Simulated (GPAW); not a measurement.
**A GW run on Mg3TeS2 (ordered alloy, started on the rocksalt lattice) (P-3m1) in GPAW, with inputs changed**

Aim: change inputs of a GW run on Mg3TeS2 (ordered alloy, started on the rocksalt lattice) (P-3m1) and see what moves.

Program: GPAW 26.7.0. Level of theory: LDA and many-body steps on it, plane waves. Results are calculated unless marked as measured.

The structure was built from a prototype and need not be the compound's stable phase.

## Step 1: The starting structure

It takes space group P-3m1 (No. 164, trigonal). Conventional cell: a = 3.801 Å, b = 3.801 Å, c = 9.299 Å, α = 90.00°, β = 90.00°, γ = 120.00°. Nearest to S lie 6 Mg at 2.62 Å. Mg has 6 S at 2.62 Å nearest. Nearest to Mg lie 3 S at 2.62 Å and 3 Te at 2.83 Å. Nearest to Te lie 6 Mg at 2.83 Å. Farther neighbours and most contacts between anions are not listed.

As a file:

```xyz
6
Lattice="3.8012 0.0000 0.0000 -1.9006 3.2920 0.0000 0.0000 0.0000 9.2994" Properties=species:S:1:pos:R:3 pbc="T T T"
S     1.9006    1.0973    6.0848
Mg   -1.9006    3.2920    4.6497
S     0.0000    2.1946    3.2146
Mg    1.9006    1.0973    1.7829
Te   -1.9006    3.2920    0.0000
Mg    0.0000    2.1946    7.5165
```

The structure was relaxed with LDA. The structure type comes from a generator and need not be one that this composition takes. The runs that relaxed it are not among those shown. Spin-orbit coupling is left out unless a step names it.

## Step 2: Base

This step: GPAW 26.7.0; G0W0 on LDA, plane waves, PAW.

G0W0 replaces the xc potential by the self-energy, built once from these orbitals. Only a window of levels is corrected, while the sums run over the empty bands that the input names.

Input file run.py:

```python
import json
import numpy as np
from gpaw.mpi import world
from gpaw.response.g0w0 import G0W0

gw = G0W0('full.gpw',
    filename='gw',
    kpts=[0, 2],
    bands=(22, 26),
    ecut=39,
    nbands=64,
    integrate_gamma='WS',
    ppa=True)
gw.calculate()
res = {mode: {k: v for k, v in r.items() if k != 'sigma_eskwn'}
       for mode, r in gw.all_results.items()}

if world.rank == 0:
    with open('result.json', 'w') as f:
        json.dump(res, f, default=lambda x: x.tolist())
```

Command:

```bash
> mpirun -n 8 gpaw python run.py
```

Numbers of over 12 decimals in the logs are rounded to 6 here.

Log:

```text
Using integrator: PointIntegrator
FrequencyGridDescriptor(from 0.000+0.000j to 0.000+27.211j eV, 2 points)
Nonperiodic BCs:  [False False False]
Using integrator: PointIntegrator
FrequencyGridDescriptor(from 0.000+0.000j to 0.000+27.211j eV, 2 points)
Nonperiodic BCs:  [False False False]
  ___  _ _ _
 |   || | | |
 | | || | | |
 |__ ||_____|
 |___|

BZ k-points: Symmetries present (total): 12

  [... matrices ...]
18 k-points: 3 x 3 x 2 Monkhorst-Pack grid + [0.000000,0.000000,1/4]
6 k-points in the irreducible part of the Brillouin zone
       k-points in crystal coordinates                weights
   0:     0.00000000    0.00000000    0.00000000          1/18
   1:     0.00000000    0.00000000    0.50000000          1/18
   2:     0.33333333    0.00000000    0.00000000          6/18
   3:     0.33333333    0.00000000    0.50000000          6/18
   4:     0.33333333    0.33333333    0.00000000          2/18
   5:     0.33333333    0.33333333    0.50000000          2/18

Distributing spins, k-points and bands (1 x 2 x 4) over 8 processes
Number of blocks: 1

Quasi particle states:
k-points (IBZ indices): [0, 2]
Band range: (22, 26)
  [... matrices ...]
Computational parameters:
Plane wave cut-off: 39 eV
Number of bands: 64
Coulomb cutoff: None
Broadening: 0.1 eV

fxc modes: GW
Kernel: RPA
Using Godby-Needs plasmon-pole approximation:
  Fitting energy: i*E0, E0 = 1.000 Hartree
Summing all q:

Calculating screened Coulomb potential
No Coulomb truncation
FrequencyGridDescriptor(from 0.000+0.000j to 0.000+27.211j eV, 2 points)
Removing empty qpoint cache files...

Calculating chi0 body with:
    Ground state adapter containing:
    Number of spins: 1
    Number of kpoints: 18
    Number of irreducible kpoints: 6
    Number of completely occupied states: 24
    Number of partially occupied states: 24
    Occupied states memory: 7.03125 M / cpu

    Linear response parametrization:
    q_c: [0.0, 0.0, 0.0]
    Number of frequency points: 2
    Planewave cutoff: 39.0
    Number of bands: 64
    Number of planewaves: 51
    Broadening (eta): 1e-06
    comm.size: 8
    kncomm.size: 8
    blockcomm.size: 1

    Memory estimate of potentially large arrays:
        chi0_wGG: 0.079376 M / cpu
Integrating chi0 body.

Symmetries of q_c:
    Direct symmetries (Uq -> q): 12
    Indirect symmetries (TUq -> q): 0
In total 12 allowed symmetries.

  [... matrices ...]
6 groups of equivalent kpoints. 66.666667% reduction.

Integral kind: response function
Integrating chi0 head and wings.

Symmetries of q_c:
    Direct symmetries (Uq -> q): 12
    Indirect symmetries (TUq -> q): 0
In total 12 allowed symmetries.

  [... matrices ...]
6 groups of equivalent kpoints. 66.666667% reduction.

Integral kind: response function wings

Calculating chi0 body with:
    Ground state adapter containing:
    Number of spins: 1
    Number of kpoints: 18
    Number of irreducible kpoints: 6
    Number of completely occupied states: 24
    Number of partially occupied states: 24
    Occupied states memory: 7.03125 M / cpu

[... the further q-points ...]

Results:
f:      Occupation numbers
eps:     KS-eigenvalues [eV]
vxc:     KS vxc [eV]
exx:     Exact exchange [eV]
sigma:   Self-energies [eV]
dsigma:  Self-energy derivatives
Z:       Renormalization factors
qp:      QP-energies [eV]

k-point 0 (0): (0.000, 0.000, 0.000)                GW
band       f     eps     vxc     exx   sigma  dsigma       Z      qp
                                                                   GW
  22   1.000   6.584 -14.848 -16.635   2.259  -0.234   0.811   6.967
  23   1.000   6.584 -14.848 -16.635   2.257  -0.234   0.811   6.966
  24   0.000   7.614 -12.827  -8.027  -3.283  -0.225   0.816   8.852
  25   0.000   8.465 -10.972  -6.086  -3.414  -0.224   0.817   9.667

k-point 1 (2): (0.333, 0.000, 0.000)                GW
band       f     eps     vxc     exx   sigma  dsigma       Z      qp
                                                                   GW
  22   1.000   4.247 -14.309 -16.636   2.505  -0.254   0.798   4.388
  23   1.000   5.449 -14.016 -16.113   2.370  -0.245   0.803   5.668
  24   0.000   7.605 -11.480  -6.863  -3.074  -0.226   0.816   8.863
  25   0.000   9.110 -10.851  -5.916  -3.386  -0.227   0.815  10.373
```

Wall time 7.9 s (8 MPI ranks of Arm Neoverse V1, shared host); peak memory 2.4 GiB.

This step gave:

```
G0W0 gap on the points computed              : 1.885 eV
least direct G0W0 gap on the computed points : 1.885 eV
Z at the valence top                         : 0.8106
Z at the conduction bottom                   : 0.8162
starting gap on the mesh                     : 1.021 eV
k of the valence top                         : 0, 0, 0
k of the conduction bottom                   : 0, 0, 0
```

The gap on the mesh goes from 1.02 eV to 1.88 eV, a correction of +0.86 eV.

## Step 3: Low response cutoff

run.py: that of step 2 with these lines changed.

```diff
@@ -9,4 +9,4 @@
     bands=(22, 26),
-    ecut=39,
-    nbands=64,
+    ecut=30,
+    nbands=99,
     integrate_gamma='WS',
```

Command:

```bash
> mpirun -n 8 gpaw python run.py
```

Log:

```text
Using integrator: PointIntegrator
FrequencyGridDescriptor(from 0.000+0.000j to 0.000+27.211j eV, 2 points)
Nonperiodic BCs:  [False False False]
Using integrator: PointIntegrator
FrequencyGridDescriptor(from 0.000+0.000j to 0.000+27.211j eV, 2 points)
Nonperiodic BCs:  [False False False]
  ___  _ _ _
 |   || | | |
 | | || | | |
 |__ ||_____|
 |___|

BZ k-points: Symmetries present (total): 12

  [... matrices ...]
18 k-points: 3 x 3 x 2 Monkhorst-Pack grid + [0.000000,0.000000,1/4]
6 k-points in the irreducible part of the Brillouin zone
       k-points in crystal coordinates                weights
   0:     0.00000000    0.00000000    0.00000000          1/18
   1:     0.00000000    0.00000000    0.50000000          1/18
   2:     0.33333333    0.00000000    0.00000000          6/18
   3:     0.33333333    0.00000000    0.50000000          6/18
   4:     0.33333333    0.33333333    0.00000000          2/18
   5:     0.33333333    0.33333333    0.50000000          2/18

Distributing spins, k-points and bands (1 x 2 x 4) over 8 processes
Number of blocks: 1

Quasi particle states:
k-points (IBZ indices): [0, 2]
Band range: (22, 26)
  [... matrices ...]
Computational parameters:
Plane wave cut-off: 30 eV
Number of bands: 99
Coulomb cutoff: None
Broadening: 0.1 eV

fxc modes: GW
Kernel: RPA
Using Godby-Needs plasmon-pole approximation:
  Fitting energy: i*E0, E0 = 1.000 Hartree
Summing all q:

Calculating screened Coulomb potential
No Coulomb truncation
FrequencyGridDescriptor(from 0.000+0.000j to 0.000+27.211j eV, 2 points)
Removing empty qpoint cache files...

Calculating chi0 body with:
    Ground state adapter containing:
    Number of spins: 1
    Number of kpoints: 18
    Number of irreducible kpoints: 6
    Number of completely occupied states: 24
[...]
q_c: [0.0, 0.0, 0.0]
    Number of frequency points: 2
    Planewave cutoff: 30.0
    Number of bands: 99
    Number of planewaves: 51
    Broadening (eta): 1e-06
    comm.size: 8
    kncomm.size: 8
    blockcomm.size: 1

    Memory estimate of potentially large arrays:
        chi0_wGG: 0.079376 M / cpu
Integrating chi0 body.

Symmetries of q_c:
    Direct symmetries (Uq -> q): 12
    Indirect symmetries (TUq -> q): 0
In total 12 allowed symmetries.

  [... matrices ...]
6 groups of equivalent kpoints. 66.666667% reduction.

Integral kind: response function
Integrating chi0 head and wings.

Symmetries of q_c:
    Direct symmetries (Uq -> q): 12
    Indirect symmetries (TUq -> q): 0
In total 12 allowed symmetries.

  [... matrices ...]
6 groups of equivalent kpoints. 66.666667% reduction.

Integral kind: response function wings

Calculating chi0 body with:
    Ground state adapter containing:
    Number of spins: 1
    Number of kpoints: 18
    Number of irreducible kpoints: 6
    Number of completely occupied states: 24
    Number of partially occupied states: 24
    Occupied states memory: 7.03125 M / cpu

[... the further q-points ...]

Results:
f:      Occupation numbers
eps:     KS-eigenvalues [eV]
vxc:     KS vxc [eV]
exx:     Exact exchange [eV]
sigma:   Self-energies [eV]
dsigma:  Self-energy derivatives
Z:       Renormalization factors
qp:      QP-energies [eV]

k-point 0 (0): (0.000, 0.000, 0.000)                GW
band       f     eps     vxc     exx   sigma  dsigma       Z      qp
                                                                   GW
  22   1.000   6.584 -14.848 -16.635   2.015  -0.235   0.810   6.769
  23   1.000   6.584 -14.848 -16.635   2.015  -0.235   0.810   6.769
  24   0.000   7.614 -12.827  -8.027  -3.632  -0.227   0.815   8.566
[...]
k-point 1 (2): (0.333, 0.000, 0.000)                GW
band       f     eps     vxc     exx   sigma  dsigma       Z      qp
                                                                   GW
[...]
24   0.000   7.605 -11.480  -6.863  -3.422  -0.230   0.813   8.577
  25   0.000   9.110 -10.851  -5.916  -3.777  -0.232   0.812  10.050
```

Elapsed: 9.9 s, on 8 MPI ranks; peak memory 2.8 GiB; 78 s of CPU time.

Numbers from this step:

```yaml
g0w0_gap_on_the_points_computed: 1.797 eV
least_direct_g0w0_gap_on_the_computed_points: 1.797 eV
z_at_the_valence_top: 0.8098
z_at_the_conduction_bottom: 0.8151
starting_gap_on_the_mesh: 1.021 eV
k_of_the_valence_top: 0, 0, 0
k_of_the_conduction_bottom: 0, 0, 0
```

## Step 4: Point outside the list

run.py: that of step 3 with these lines changed.

```diff
@@ -7,5 +7,5 @@
     filename='gw',
-    kpts=[0, 2],
+    kpts=[11],
     bands=(22, 26),
-    ecut=30,
+    ecut=52,
     nbands=99,
```

Command:

```bash
> mpirun -n 8 gpaw python run.py
```

Log:

```text
Using integrator: PointIntegrator
FrequencyGridDescriptor(from 0.000+0.000j to 0.000+27.211j eV, 2 points)
Nonperiodic BCs:  [False False False]
Using integrator: PointIntegrator
FrequencyGridDescriptor(from 0.000+0.000j to 0.000+27.211j eV, 2 points)
Nonperiodic BCs:  [False False False]
  ___  _ _ _
 |   || | | |
 | | || | | |
 |__ ||_____|
 |___|

--- the script ended with ---
IndexError: index 11 is out of bounds for axis 0 with size 6
```

The job ended after 12 s (8 MPI ranks; peak memory 1.1 GiB).

The run stopped with an error after 12 s.

The program's words: IndexError: index 11 is out of bounds for axis 0 with size 6

The fault put into this input: point outside the list.

## Step 5: The runs together

Times are wall times on 8 MPI ranks of Arm Neoverse V1, shared host, good to a factor of about two.

| run | mesh | bands | screening cutoff (eV) | DFT gap (eV) | gap on the mesh (eV) | direct (eV) | time |
| --- | --- | --- | --- | --- | --- | --- | --- |
| base | 3×3×2 | 64 | 39 | 1.021 | 1.885 | 1.885 | 7.9 s |
| low response cutoff | 3×3×2 | 99 | 30 | 1.021 | 1.797 | 1.797 | 9.9 s |

## Step 6: Outcome

```
base                : 1.885 eV
low response cutoff : 1.797 eV
known limits        : not at the basis limit; no spin-orbit coupling; coarse k mesh
```

What this shows: Low response cutoff: −0.088 eV against base (keys changed: ecut_chi and nbands; the shift is their joint effect). Bands and cutoff are finite, so the gap is not at the basis limit. The miss can reach some tenths of an eV and take either sign; the mesh is an error of its own. These stock PAW sets were not made for GW; the filled d or f shell of Te lies in the frozen core, which bears on start and correction. In the G0W0 runs levels were corrected at 2 k points alone, so a gap called «on the mesh» is the least over those, and an edge elsewhere would be missed. A denser mesh or path gives a starting gap of 0.17 eV: the GW mesh misses a band edge, so its gaps are not the fundamental one. The 3×3×2 mesh is coarse for this cell, which bears on the long-range parts of exchange and screening. The many-body steps are scalar-relativistic: spin-orbit coupling is not in them.

[Paths, hosts, dates, memory and timing lines, banners, echoed tables and standing remarks are left out of the program output.]

[Logs are printed without paths, hosts, clocks, repeated set-up lines and the standing remarks that a program may print on its own settings, such as how far it seeks lower states.]

[Runs of the session that timed out or met a known fault of the program may be left out.]

[Hosts, paths, dates, database ids (printed as entryN), source tags and the programs' standing remarks are cut or masked in the printed files.]
